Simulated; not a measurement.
Computed results, one entry a study.

```
! title: Cl-terminated Sn(111) slab, 1 bilayer: from the cell to its phonons
! method: DFT PBEsol, scalar-relativistic, plane waves, PAW; PAW set soft_1
! program: unnamed code
! settings of one run: cutoff 420 eV, 12×12×1 k-mesh, 3×3×1 q-mesh, Methfessel-Paxton occupations, smearing width 0.2 eV, PAW set soft 1
! cost: 2 runs, 9 min in all on 4 threads of Intel Xeon 6975P-C (Granite Rapids), shared host (the runs of this entry)
! notes: Values taken over the cell’s volume include its vacuum. The program’s warnings: eigensolver not converged, phonon interpolation lacks dipole term and symmetry narrowed by fft grid. With no gap, or one that is small against the smearing, the frequencies hang on the k mesh and the smearing, most of all near Kohn anomalies. In a sheet or slab the interpolated bending branch near Γ is rough, since the rotational sum rule isn’t imposed. A semilocal functional can close a gap that the real compound would have, so the metallic treatment may be an artefact of the level. Spin-orbit coupling is left out, which can matter for the heavy elements here. [rest of the remark cut]
! space group (within 0.01 Å): P-3m1
! area per atom: 5.05 Å²
! electronic character: no gap on this mesh
! highest optical mode at the zone centre (no LO-TO term): 370 cm⁻¹
! lowest optical zone-centre mode: 30.6 cm⁻¹
! lowest mode on the q mesh (acoustic modes at Γ apart): 8.1 cm⁻¹
! highest frequency on the path or at a solved wavevector: 370 cm⁻¹
! zero-point energy per atom: 22.4 meV
! heat capacity at 300 K: 23.7 J/(mol atoms K)
! vibrational entropy at 300 K: 52.7 J/(mol atoms K)
! imaginary modes on the 3×3×1 q mesh: none
CELL_PARAMETERS angstrom
4.83128 0.00000 0.00000
-2.41564 4.18401 0.00000
0.00000 0.00000 35.15352
ATOMIC_POSITIONS crystal
Cl 0.00000 0.00000 0.18917
Cl 0.33333 0.66667 0.34212
Sn 0.00000 0.00000 0.25608
Sn 0.33333 0.66667 0.27521
```

[Logs are printed without paths, hosts, clocks, repeated set-up lines and the standing remarks that a program may print on its own settings, such as how far it seeks lower states.]

[Hosts, paths, dates, database ids (printed as entryN), source tags and the programs' standing remarks are cut or masked in the printed files.]
